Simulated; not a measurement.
# Thickness series of a CoSi2/CaF2/CoSi2 junction, part 4 of 6

How fast does the current through CoSi2/CaF2/CoSi2 fall with each added layer? Both electrodes are CoSi2 fluorite(111) turned by 180 degrees (type B); the barrier is CaF2 fluorite(111) (whole trilayers). In the first transport cell, after relaxation, the nearest pair of electrode and barrier is Si–F at 2.73 Å, along the normal, too long for a bond, at the lower face and Si–F at 2.73 Å, along the normal, too long for a bond, at the upper one. A gap without bonds adds to the barrier. All share a net of side 3.79 Å, which strains the lower electrode by +0.0 % and the barrier by -2.7 %, against typed lattice constants near PBE's. The first steps treat the bulk electrodes alone.

PBE DFT, plane waves, PAW files (the session's first sound run).

So far, transmission at the Fermi level (a spin, zone mean): step 4 (the open system: T(E)) 2.0e-7.

### 5. Conductance, atomic planes in the barrier 6, gap between the electrodes 10.38 Å

Level of this step: PBE DFT, plane waves, PAW files; ballistic transmission by layer matching between semi-infinite leads.

System of this step: CoSi2/CaF2/CoSi2. The cell holds 58 atoms: 18 Co, 34 Si, 4 F and 2 Ca. Cell: a = 3.790 Å, b = 3.790 Å, c = 75.197 Å, α = 90.0°, β = 90.0°, γ = 120.0°. Regions: left electrode, 26 atoms (9 Co and 17 Si); barrier, 6 atoms (4 F and 2 Ca); right electrode, 26 atoms (17 Si and 9 Co). Vacuum lies along c.

The conductance needs T(E) within ten thermal energies of the Fermi level, on steps under 1.5 kT, and a finer mesh (24×24), since the current can rest on few wavevectors.

input.yaml

```yaml
crystal:
  lattice:
    - [3.79, 0.0, 0.0]
    - [-1.895, 3.2822362803, 0.0]
    - [0.0, 0.0, 75.1972147816]
  atoms:
    - { symbol: Co, position: [0.33333333, 0.66666667, 0.0930885541] }
    - { symbol: Si, position: [0.0, 0.0, 0.1033418942] }
    - { symbol: Si, position: [0.33333333, 0.66666667, 0.1239489478] }
    - { symbol: Co, position: [0.0, 0.0, 0.1342022879] }
    - { symbol: Si, position: [0.66666667, 0.33333333, 0.1444556279] }
    - { symbol: Si, position: [0.0, 0.0, 0.1650626815] }
    - { symbol: Co, position: [0.66666667, 0.33333333, 0.1753160216] }
    - { symbol: Si, position: [0.33333333, 0.66666667, 0.1855693616] }
    - { symbol: Si, position: [0.66666667, 0.33333333, 0.2061764152] }
    - { symbol: Co, position: [0.33333333, 0.66666667, 0.2164297553] }
    - { symbol: Si, position: [0.0, 0.0, 0.2266830953] }
    - { symbol: Si, position: [0.33333333, 0.66666667, 0.2472901489] }
    - { symbol: Co, position: [0.0, 0.0, 0.257543489] }
    - { symbol: Si, position: [0.66666667, 0.33333333, 0.2677968291] }
    - { symbol: Si, position: [0.0, 0.0, 0.2884038827] }
    - { symbol: Co, position: [0.66666667, 0.33333333, 0.2986572227] }
    - { symbol: Si, position: [0.33333333, 0.66666667, 0.3089105628] }
    - { symbol: Si, position: [0.66666667, 0.33333333, 0.3295176164] }
    - { symbol: Co, position: [0.33333333, 0.66666667, 0.3397709564] }
    - { symbol: Si, position: [0.0, 0.0, 0.3500242965] }
    - { symbol: Si, position: [0.33333333, 0.66666667, 0.3706313501] }
    - { symbol: Co, position: [0.0, 0.0, 0.3808846901] }
    - { symbol: Si, position: [0.66666667, 0.33333333, 0.3911380302] }
    - { symbol: Si, position: [0.0, 0.0, 0.4117450838] }
    - { symbol: Co, position: [0.66666667, 0.33333333, 0.4219984239] }
    - { symbol: Si, position: [0.33333333, 0.66666667, 0.4309971348] }
    - { symbol: F, position: [0.33333333, 0.66666667, 0.4672392119] }
    - { symbol: Ca, position: [0.66666667, 0.33333333, 0.478266934] }
    - { symbol: F, position: [0.0, 0.0, 0.4894503475] }
    - { symbol: F, position: [0.66666667, 0.33333333, 0.5105494202] }
    - { symbol: Ca, position: [0.0, 0.0, 0.5217328378] }
    - { symbol: F, position: [0.33333333, 0.66666667, 0.5327604645] }
    - { symbol: Si, position: [0.33333333, 0.66666667, 0.5690028605] }
    - { symbol: Co, position: [0.0, 0.0, 0.5780015761] }
    - { symbol: Si, position: [0.66666667, 0.33333333, 0.5882549162] }
    - { symbol: Si, position: [0.0, 0.0, 0.6088619698] }
    - { symbol: Co, position: [0.66666667, 0.33333333, 0.6191153099] }
    - { symbol: Si, position: [0.33333333, 0.66666667, 0.6293686499] }
    - { symbol: Si, position: [0.66666667, 0.33333333, 0.6499757035] }
    - { symbol: Co, position: [0.33333333, 0.66666667, 0.6602290436] }
    - { symbol: Si, position: [0.0, 0.0, 0.6704823836] }
    - { symbol: Si, position: [0.33333333, 0.66666667, 0.6910894372] }
    - { symbol: Co, position: [0.0, 0.0, 0.7013427773] }
    - { symbol: Si, position: [0.66666667, 0.33333333, 0.7115961173] }
    - { symbol: Si, position: [0.0, 0.0, 0.7322031709] }
    - { symbol: Co, position: [0.66666667, 0.33333333, 0.742456511] }
    - { symbol: Si, position: [0.33333333, 0.66666667, 0.7527098511] }
    - { symbol: Si, position: [0.66666667, 0.33333333, 0.7733169047] }
    - { symbol: Co, position: [0.33333333, 0.66666667, 0.7835702447] }
    - { symbol: Si, position: [0.0, 0.0, 0.7938235848] }
    - { symbol: Si, position: [0.33333333, 0.66666667, 0.8144306384] }
    - { symbol: Co, position: [0.0, 0.0, 0.8246839784] }
    - { symbol: Si, position: [0.66666667, 0.33333333, 0.8349373185] }
    - { symbol: Si, position: [0.0, 0.0, 0.8555443721] }
    - { symbol: Co, position: [0.66666667, 0.33333333, 0.8657977121] }
    - { symbol: Si, position: [0.33333333, 0.66666667, 0.8760510522] }
    - { symbol: Si, position: [0.66666667, 0.33333333, 0.8966581058] }
    - { symbol: Co, position: [0.33333333, 0.66666667, 0.9069114459] }
kpoints:
  mp_grid: { grid: [8, 8, 1] }
scf:
  occupations: { method: fermi_dirac, width: 0.1 }
  max_iter: 150
hamiltonian:
  xc: pbe
output:
  transmission:
    kmesh: [24, 24]
    e_range: [-0.26, 0.27]
    de: 0.0375
    leads: [[11, 14], [44, 47]]
```

Launch:

```bash
$ dft run input.yaml --threads 8 --pin off --max-ram 24576MiB --backend cpu --events-out ev --progress --plain --runs-dir out
```

Numbers of over 12 decimals in the logs are rounded to 6 here.

What it wrote:

```text
[...]
Crystal: 58 atoms, lattice volume = 935.429 Å³
Basis set: ecut = 420 eV, 18371 PW (Γ)
Bands: 303, of which v1, the nominal top of the filled ones, is band 245 counted from 1 (244 counted from 0)
Symmetry: 12 space group operations
[...]
k-points: 10 of 64
[...]
SCF iter   1: F=—  HF=-120786.280310 eV  |F-HF|=—  |Δ(HF+E_count)|=         —  Δρ=1.16e-2  dr2=2.99e1  ethr=1.77e-3  ⟨swp⟩=9.1  Hψ=15739  notcnv=0  defer=157
[...]
SCF iter  12: F=-120786.032762 eV  HF=-120786.032762 eV  |F-HF|=6.97e-8  |Δ(HF+E_count)|=   4.11e-8  Δρ=2.29e-6  dr2=8.06e-8  ethr=2.04e-11  ⟨swp⟩=16.8  Hψ=16211  notcnv=0
SCF 1 converged in 12 iterations: F = -120786.032762 eV  dr2 = 8.06e-8
[...]
transmission: 332 of 3294 steps passed
transmission: 664 of 3294 steps passed
[...]
transmission: 3294 of 3294 steps passed
SCF converged after 12 iterations
Free energy (F): -120786.032762 eV
[...]
Internal energy: -120785.231550 eV  (E = F + TS)
E sigma→0 (E₀):  -120785.632156 eV
Entropy (-TS):   -0.801212 eV (-13.814 meV/atom)
Fermi energy:    8.991562 eV
[...]
--- Band table (eV; the first three rows and the last of 10) ---
  k-point 0: bands = [... 241 lower, 10.5204, 10.7576, 10.7741, 10.9256, 10.9282, 11.0303, 11.0303, 11.0304, ... 54 higher]
  k-point 1: bands = [... 241 lower, 10.0113, 10.2629, 10.2630, 10.3905, 10.3935, 10.4881, 10.4881, 10.6841, ... 54 higher]
  k-point 2: bands = [... 241 lower, 9.1774, 9.4116, 9.4123, 9.5379, 9.5379, 9.8233, 9.8237, 9.8980, ... 54 higher]
  k-point 9: bands = [... 241 lower, 8.3812, 8.4344, 8.4344, 8.4703, 8.4703, 8.4852, 8.4852, 8.5131, ... 54 higher]
--- Transmission ---
  basis      : 109 plane waves across, 54 finite elements along
  points     : 61, standing for a mesh of 24 x 24
  filling    : by the input's occupations and mesh, since the crystals that have channels conduct as metals do. If one of these is a semiconductor, that mesh has misplaced its level
[...]
filled         : 10.8 meV over the level at which it is neutral
    channels       : 1.307292e0 a spin
    conductance    : 8.1040e14 S/m² at 300 K; may be off by some 0.0 % by where its bands' edges are placed, 3.7 % from the k-mesh, 0.8 % from the distance to neutral
    slowest decay  : 0.0874 /Å at (0.3333, 0.2083)
[...]
filled         : 10.8 meV over the level at which it is neutral
    channels       : 1.307292e0 a spin
[...]
slowest decay  : 0.0874 /Å at (0.3333, 0.2083)
  junction   : crystal 0 to crystal 1, 20.91 to 54.28 Å
    transmission   : 1.816083e-5 a spin
    conductance    : 1.1209e10 S/m² at 300 K (1.2574e10 on every other point, 1.1318e10 on every other energy)
    error estimate : 1.0 % from the energy spacing and 0.6 % from band edges of the leads and from resonances (wavevectors taken as independent; lower de), 13.9 % from the k-mesh, 46.4 % from the steps of its leads' Hamiltonians or their offsets (lay more layers), 4.8 % from the distance to neutral
    resistance     : 8.9215e1 Ω µm² beyond half of each lead's own
```

It took 2.6 min on 8 threads of Arm Neoverse V2, shared host; peak memory 11 GiB.

This step gave:

- free energy: -120786.0328 eV
- Fermi energy: 8.992 eV
- transmission at the Fermi level (a spin, zone mean): 1.82e-5
- channels of the lower lead: 1.307
- channels of the upper lead: 1.307
- ballistic conductance of the lower lead: 8.10e14 S/m²
- ballistic conductance of the upper lead: 8.10e14 S/m²
- junction conductance: 1.12e10 S/m²
- error estimates by source, in the log's order: 1, 0.6, 13.9, 46.4, 4.8 %
- resistance-area product beyond the leads: 89.22 Ω um²

One spin. The transmission, zone mean by energy, zero at the Fermi level:

| energy (eV) | transmission, zone mean |
| --- | --- |
| -0.260 | 1.9e-5 |
| -0.223 | 2.1e-5 |
| -0.185 | 2.4e-5 |
| -0.147 | 1.9e-5 |
| -0.110 | 1.9e-5 |
| -0.072 | 1.9e-5 |
| -0.035 | 1.8e-5 |
| 0.003 | 1.8e-5 |
| 0.040 | 1.5e-5 |
| 0.077 | 1.6e-5 |
| 0.115 | 1.6e-5 |
| 0.152 | 1.5e-5 |
| 0.190 | 1.4e-5 |
| 0.228 | 1.3e-5 |
| 0.265 | 1.4e-5 |

One spin. The open channels, zone mean, lower lead = upper lead by energy, zero at the Fermi level:

| energy (eV) | open channels, zone mean, lower lead = upper lead |
| --- | --- |
| -0.260 | 1.56 |
| -0.223 | 1.54 |
| -0.185 | 1.49 |
| -0.147 | 1.44 |
| -0.110 | 1.40 |
| -0.072 | 1.38 |
| -0.035 | 1.32 |
| 0.003 | 1.31 |
| 0.040 | 1.26 |
| 0.077 | 1.21 |
| 0.115 | 1.21 |
| 0.152 | 1.20 |
| 0.190 | 1.16 |
| 0.228 | 1.14 |
| 0.265 | 1.09 |

Transmission over k1 and k2. At 0.0025 eV from the Fermi level.

Ten even steps from '0' (0.00 × 1e-4) to '9' (1.25 × 1e-4):
```
000011111100000000990000
000000000000000000000000
200000000000000200000000
310000110110000130000000
310000112211000013900009
310011132223111001390009
310011322222231100130000
310002222222222200013000
210012222233222221001200
000011222333332221100000
000001322334433223100000
000000122234443222100000
000000132233443322310000
000000112223333322211000
200210012222233222221001
300031000222222222220001
300003100113222222311001
390009310011132223111001
390000931000011221100001
300000003100001101100001
200000000200000000000000
000000000000000000000000
000009900000000111111000
000233333200000233333200
```
Columns: k1 (b1) from -0.5 to 0.458; rows upwards: k2 (b2) from -0.5 to 0.458.

G = 1.1e10 S/m² (1/G = 89.2 Ω µm²). The largest error estimate is 46 %, from the leads' potential steps. In the worse lead the potential repeats within 7.2 meV, which the program lets pass, though it still puts 46 % of error on the junction's conductance through them. By hand, Landauer's formula with T at one energy: G = (e²/h) ΣT / A = 3.874e-5 S × 3.6e-5 / 12.44 Å² = 1.1e10 S/m², with T summed over both spins. The printed value averages T over the Fermi window and is 0.99 times this.

### 6. Conductance, 61 atoms

System of this step: CoSi2/CaF2/CoSi2. The cell holds 61 atoms: 18 Co, 34 Si, 6 F and 3 Ca. Cell: a = 3.790 Å, b = 3.790 Å, c = 78.466 Å, α = 90.0°, β = 90.0°, γ = 120.0°. Regions: left electrode, 26 atoms (9 Co and 17 Si); barrier, 9 atoms (6 F and 3 Ca); right electrode, 26 atoms (17 Si and 9 Co). Vacuum lies along c.

Barrier layers are added or taken out in the middle, and the relaxed faces stay.

input.yaml

```yaml
crystal:
  lattice:
    - [3.79, 0.0, 0.0]
    - [-1.895, 3.2822362803, 0.0]
    - [0.0, 0.0, 78.4662297574]
  atoms:
    - { symbol: Co, position: [0.33333333, 0.66666667, 0.0892103523] }
    - { symbol: Si, position: [0.0, 0.0, 0.0990365236] }
    - { symbol: Si, position: [0.33333333, 0.66666667, 0.118785058] }
    - { symbol: Co, position: [0.0, 0.0, 0.1286112293] }
    - { symbol: Si, position: [0.66666667, 0.33333333, 0.1384374006] }
    - { symbol: Si, position: [0.0, 0.0, 0.1581859349] }
    - { symbol: Co, position: [0.66666667, 0.33333333, 0.1680121062] }
    - { symbol: Si, position: [0.33333333, 0.66666667, 0.1778382775] }
    - { symbol: Si, position: [0.66666667, 0.33333333, 0.1975868119] }
    - { symbol: Co, position: [0.33333333, 0.66666667, 0.2074129832] }
    - { symbol: Si, position: [0.0, 0.0, 0.2172391545] }
    - { symbol: Si, position: [0.33333333, 0.66666667, 0.2369876889] }
    - { symbol: Co, position: [0.0, 0.0, 0.2468138602] }
    - { symbol: Si, position: [0.66666667, 0.33333333, 0.2566400314] }
    - { symbol: Si, position: [0.0, 0.0, 0.2763885658] }
    - { symbol: Co, position: [0.66666667, 0.33333333, 0.2862147371] }
    - { symbol: Si, position: [0.33333333, 0.66666667, 0.2960409084] }
    - { symbol: Si, position: [0.66666667, 0.33333333, 0.3157894428] }
    - { symbol: Co, position: [0.33333333, 0.66666667, 0.3256156141] }
    - { symbol: Si, position: [0.0, 0.0, 0.3354417854] }
    - { symbol: Si, position: [0.33333333, 0.66666667, 0.3551903198] }
    - { symbol: Co, position: [0.0, 0.0, 0.365016491] }
    - { symbol: Si, position: [0.66666667, 0.33333333, 0.3748426623] }
    - { symbol: Si, position: [0.0, 0.0, 0.3945911967] }
    - { symbol: Co, position: [0.66666667, 0.33333333, 0.404417368] }
    - { symbol: Si, position: [0.33333333, 0.66666667, 0.4130411798] }
    - { symbol: F, position: [0.33333333, 0.66666667, 0.4477733604] }
    - { symbol: Ca, position: [0.66666667, 0.33333333, 0.4583416518] }
    - { symbol: F, position: [0.0, 0.0, 0.4690591483] }
    - { symbol: F, position: [0.66666667, 0.33333333, 0.4892792036] }
    - { symbol: Ca, position: [0.0, 0.0, 0.4999998699] }
    - { symbol: F, position: [0.33333333, 0.66666667, 0.5107205969] }
    - { symbol: F, position: [0.0, 0.0, 0.530940629] }
    - { symbol: Ca, position: [0.33333333, 0.66666667, 0.5416581295] }
    - { symbol: F, position: [0.66666667, 0.33333333, 0.5522263295] }
    - { symbol: Si, position: [0.66666667, 0.33333333, 0.5869588157] }
    - { symbol: Co, position: [0.33333333, 0.66666667, 0.595582632] }
    - { symbol: Si, position: [0.0, 0.0, 0.6054088033] }
    - { symbol: Si, position: [0.33333333, 0.66666667, 0.6251573377] }
    - { symbol: Co, position: [0.0, 0.0, 0.634983509] }
    - { symbol: Si, position: [0.66666667, 0.33333333, 0.6448096802] }
    - { symbol: Si, position: [0.0, 0.0, 0.6645582146] }
    - { symbol: Co, position: [0.66666667, 0.33333333, 0.6743843859] }
    - { symbol: Si, position: [0.33333333, 0.66666667, 0.6842105572] }
    - { symbol: Si, position: [0.66666667, 0.33333333, 0.7039590916] }
    - { symbol: Co, position: [0.33333333, 0.66666667, 0.7137852629] }
    - { symbol: Si, position: [0.0, 0.0, 0.7236114342] }
    - { symbol: Si, position: [0.33333333, 0.66666667, 0.7433599686] }
    - { symbol: Co, position: [0.0, 0.0, 0.7531861398] }
    - { symbol: Si, position: [0.66666667, 0.33333333, 0.7630123111] }
    - { symbol: Si, position: [0.0, 0.0, 0.7827608455] }
    - { symbol: Co, position: [0.66666667, 0.33333333, 0.7925870168] }
    - { symbol: Si, position: [0.33333333, 0.66666667, 0.8024131881] }
    - { symbol: Si, position: [0.66666667, 0.33333333, 0.8221617225] }
    - { symbol: Co, position: [0.33333333, 0.66666667, 0.8319878938] }
    - { symbol: Si, position: [0.0, 0.0, 0.8418140651] }
    - { symbol: Si, position: [0.33333333, 0.66666667, 0.8615625994] }
    - { symbol: Co, position: [0.0, 0.0, 0.8713887707] }
    - { symbol: Si, position: [0.66666667, 0.33333333, 0.881214942] }
    - { symbol: Si, position: [0.0, 0.0, 0.9009634764] }
    - { symbol: Co, position: [0.66666667, 0.33333333, 0.9107896477] }
kpoints:
  mp_grid: { grid: [8, 8, 1] }
scf:
  occupations: { method: fermi_dirac, width: 0.1 }
  max_iter: 150
hamiltonian:
  xc: pbe
output:
  transmission:
    kmesh: [24, 24]
    e_range: [-0.26, 0.27]
    de: 0.0375
    leads: [[11, 14], [47, 50]]
```

What it wrote:

```text
[...]
Crystal: 61 atoms, lattice volume = 976.094 Å³
Basis set: ecut = 420 eV, 19103 PW (Γ)
Bands: 318, of which v1, the nominal top of the filled ones, is band 257 counted from 1 (256 counted from 0)
Symmetry: 12 space group operations
[...]
k-points: 10 of 64
[...]
SCF iter   1: F=—  HF=-124226.048382 eV  |F-HF|=—  |Δ(HF+E_count)|=         —  Δρ=1.14e-2  dr2=2.81e1  ethr=1.77e-3  ⟨swp⟩=8.8  Hψ=16626  notcnv=0  defer=189
[...]
SCF iter  12: F=-124225.818464 eV  HF=-124225.818464 eV  |F-HF|=5.44e-8  |Δ(HF+E_count)|=   2.04e-9  Δρ=1.29e-6  dr2=6.05e-8  ethr=1.95e-11  ⟨swp⟩=18.7  Hψ=15496  notcnv=0
SCF 1 converged in 12 iterations: F = -124225.818464 eV  dr2 = 6.05e-8
[...]
transmission: 356 of 3538 steps passed
transmission: 712 of 3538 steps passed
[...]
transmission: 3538 of 3538 steps passed
SCF converged after 12 iterations
Free energy (F): -124225.818464 eV
[...]
Internal energy: -124225.017251 eV  (E = F + TS)
E sigma→0 (E₀):  -124225.417858 eV
Entropy (-TS):   -0.801213 eV (-13.135 meV/atom)
Fermi energy:    8.927509 eV
[...]
--- Band table (eV; the first three rows and the last of 10) ---
  k-point 0: bands = [... 253 lower, 10.4563, 10.6996, 10.7041, 10.8623, 10.8633, 10.9663, 10.9663, 10.9663, ... 57 higher]
  k-point 1: bands = [... 253 lower, 9.9472, 10.1989, 10.1990, 10.3276, 10.3283, 10.4241, 10.4241, 10.6206, ... 57 higher]
  k-point 2: bands = [... 253 lower, 9.1133, 9.3479, 9.3480, 9.4738, 9.4738, 9.7595, 9.7595, 9.8340, ... 57 higher]
  k-point 9: bands = [... 253 lower, 8.3171, 8.3703, 8.3703, 8.4062, 8.4062, 8.4212, 8.4212, 8.4491, ... 57 higher]
--- Transmission ---
  basis      : 109 plane waves across, 58 finite elements along
  points     : 61, standing for a mesh of 24 x 24
[...]
filled         : 10.8 meV over the level at which it is neutral
    channels       : 1.307292e0 a spin
[...]
slowest decay  : 0.0874 /Å at (0.3333, 0.2083)
[...]
filled         : 10.8 meV over the level at which it is neutral
    channels       : 1.307292e0 a spin
[...]
slowest decay  : 0.0874 /Å at (0.3333, 0.2083)
  junction   : crystal 0 to crystal 1, 20.91 to 57.55 Å
    transmission   : 2.731295e-7 a spin
[...]
resistance     : 6.8363e3 Ω µm² beyond half of each lead's own
```

The job ended after 2.8 min (8 threads; peak memory 12 GiB).

This step gave:

| Item | Value |
| --- | --- |
| free energy | -124225.8185 eV |
| Fermi energy | 8.928 eV |
| transmission at the Fermi level (a spin, zone mean) | 2.73e-7 |
| junction conductance | 1.46e8 S/m² |
| error estimates by source, in the log's order | 2.3, 8.6, 23.5, 280.9, 4 % |
| resistance-area product beyond the leads | 6836 Ω um² |

One spin. The transmission, zone mean by energy, zero at the Fermi level:

| energy (eV) | transmission, zone mean |
| --- | --- |
| -0.260 | 1.8e-7 |
| -0.223 | 1.9e-7 |
| -0.185 | 2.1e-7 |
| -0.147 | 2.0e-7 |
| -0.110 | 2.1e-7 |
| -0.072 | 2.4e-7 |
| -0.035 | 2.4e-7 |
| 0.003 | 2.7e-7 |
| 0.040 | 1.8e-7 |
| 0.077 | 1.9e-7 |
| 0.115 | 2.0e-7 |
| 0.152 | 2.0e-7 |
| 0.190 | 1.9e-7 |
| 0.228 | 2.0e-7 |
| 0.265 | 2.1e-7 |

One spin. Open channels, zone mean, lower lead = upper lead against energy, zero at the Fermi level:

(Unchanged from step 5.)

Transmission over k1 and k2. At 0.0025 eV from the Fermi level.

Ten even steps from '0' (0.00 × 1e-6) to '9' (4.40 × 1e-6):
```
000000000000000000990000
000000000000000000000000
000000000000000000000000
000000000000000000000000
000000000000000000900009
100000000000000000190009
000000000000000000000000
000000000111000000000000
000000001111110000000000
000000001122211000000000
000000001123321100000000
000000000123332100000000
000000000112332110000000
000000000011222110000000
000000000001111110000000
000000000000011100000000
000000000000000000000000
190009100000000000000000
090000900000000000000000
000000000000000000000000
000000000000000000000000
000000000000000000000000
000009900000000000000000
000000100000000000100000
```
Columns: k1 (b1) from -0.5 to 0.458; rows upwards: k2 (b2) from -0.5 to 0.458.

G = 1.5e8 S/m² (1/G = 6836 Ω µm²), 0.013 times the step before of this kind. The largest error estimate is 281 %, from the leads' potential steps. In the worse lead the potential repeats within 7.2 meV, which the program lets pass, though it still puts 281 % of error on the junction's conductance through them.

(Part 4 of 6 ends here.)

[Logs are printed without paths, hosts, clocks, repeated set-up lines and the standing remarks that a program may print on its own settings, such as how far it seeks lower states.]

[Hosts, paths, dates, database ids (printed as entryN), source tags and the programs' standing remarks are cut or masked in the printed files.]
